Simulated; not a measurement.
Entries from a set of simulations; values are calculated unless marked as measured.

```cif
data_hgf2
_symmetry_space_group_name_H-M 'P 1'
_symmetry_Int_Tables_number 1
_cell_length_a 3.6659
_cell_length_b 3.6659
_cell_length_c 20.0293
_cell_angle_alpha 90.000
_cell_angle_beta 90.000
_cell_angle_gamma 120.000
_cell_volume 233.11
loop_
_atom_site_label
_atom_site_type_symbol
_atom_site_fract_x
_atom_site_fract_y
_atom_site_fract_z
_atom_site_occupancy
F1 F 0.66667 0.33333 0.44934 1
Hg2 Hg 0.00000 0.00000 0.50000 1
F3 F 0.33333 0.66667 0.55066 1
_calc_subject '1T-HgF2 monolayer in a perpendicular field'
_calc_method 'plane-wave DFT, PBE-D3(BJ), built-in PAW (and 9 further levels or steps)'
_calc_program 'unnamed code'
_calc_settings_of_one_run 'cutoff 420 eV, 18×18×1 k-mesh, smearing width 0.05 eV, 1 layers, stack 1T-HgF2 monolayer, PAW set soft 2'
_calc_cost '17 runs, 14 min in all on 2 threads of Intel Xeon Platinum 8375C at 2.90GHz (Ice Lake), shared host (the runs of this entry)'
_calc_notes 'The program’s warnings: xc potential rough in thin density. Across the functionals the thickness runs from 2.35 to 2.52 Å; those runs use a coarser k-mesh, so they are to be compared with each other. Semilocal functionals give gaps that are too small, and excitons are not included. Spin-orbit coupling is left out, which matters for the bands of elements this heavy.'
_calc_gap_without_field '1.86 eV'
_calc_ionisation_energy_upper_face '8.18 eV'
_calc_electron_affinity_upper_face '6.32 eV'
_calc_equivalent_conductor_thickness_atoms_held '2.51 Å'
_calc_equivalent_conductor_thickness_lda '2.52 Å'
_calc_equivalent_conductor_thickness_pbe '2.51 Å'
_calc_equivalent_conductor_thickness_r2scan '2.43 Å'
_calc_equivalent_conductor_thickness_hse06 '2.35 Å'
```

[Logs are printed without paths, hosts, clocks, repeated set-up lines and the standing remarks that a program may print on its own settings, such as how far it seeks lower states.]

[Hosts, paths, dates, database ids (printed as entryN), source tags and the programs' standing remarks are cut or masked in the printed files.]

[Maps of the electrostatic potential energy from the program leave out the sawtooth potential of an applied field or a dipole correction, so their vacuum need not be flat; planar profiles and work functions include it.]
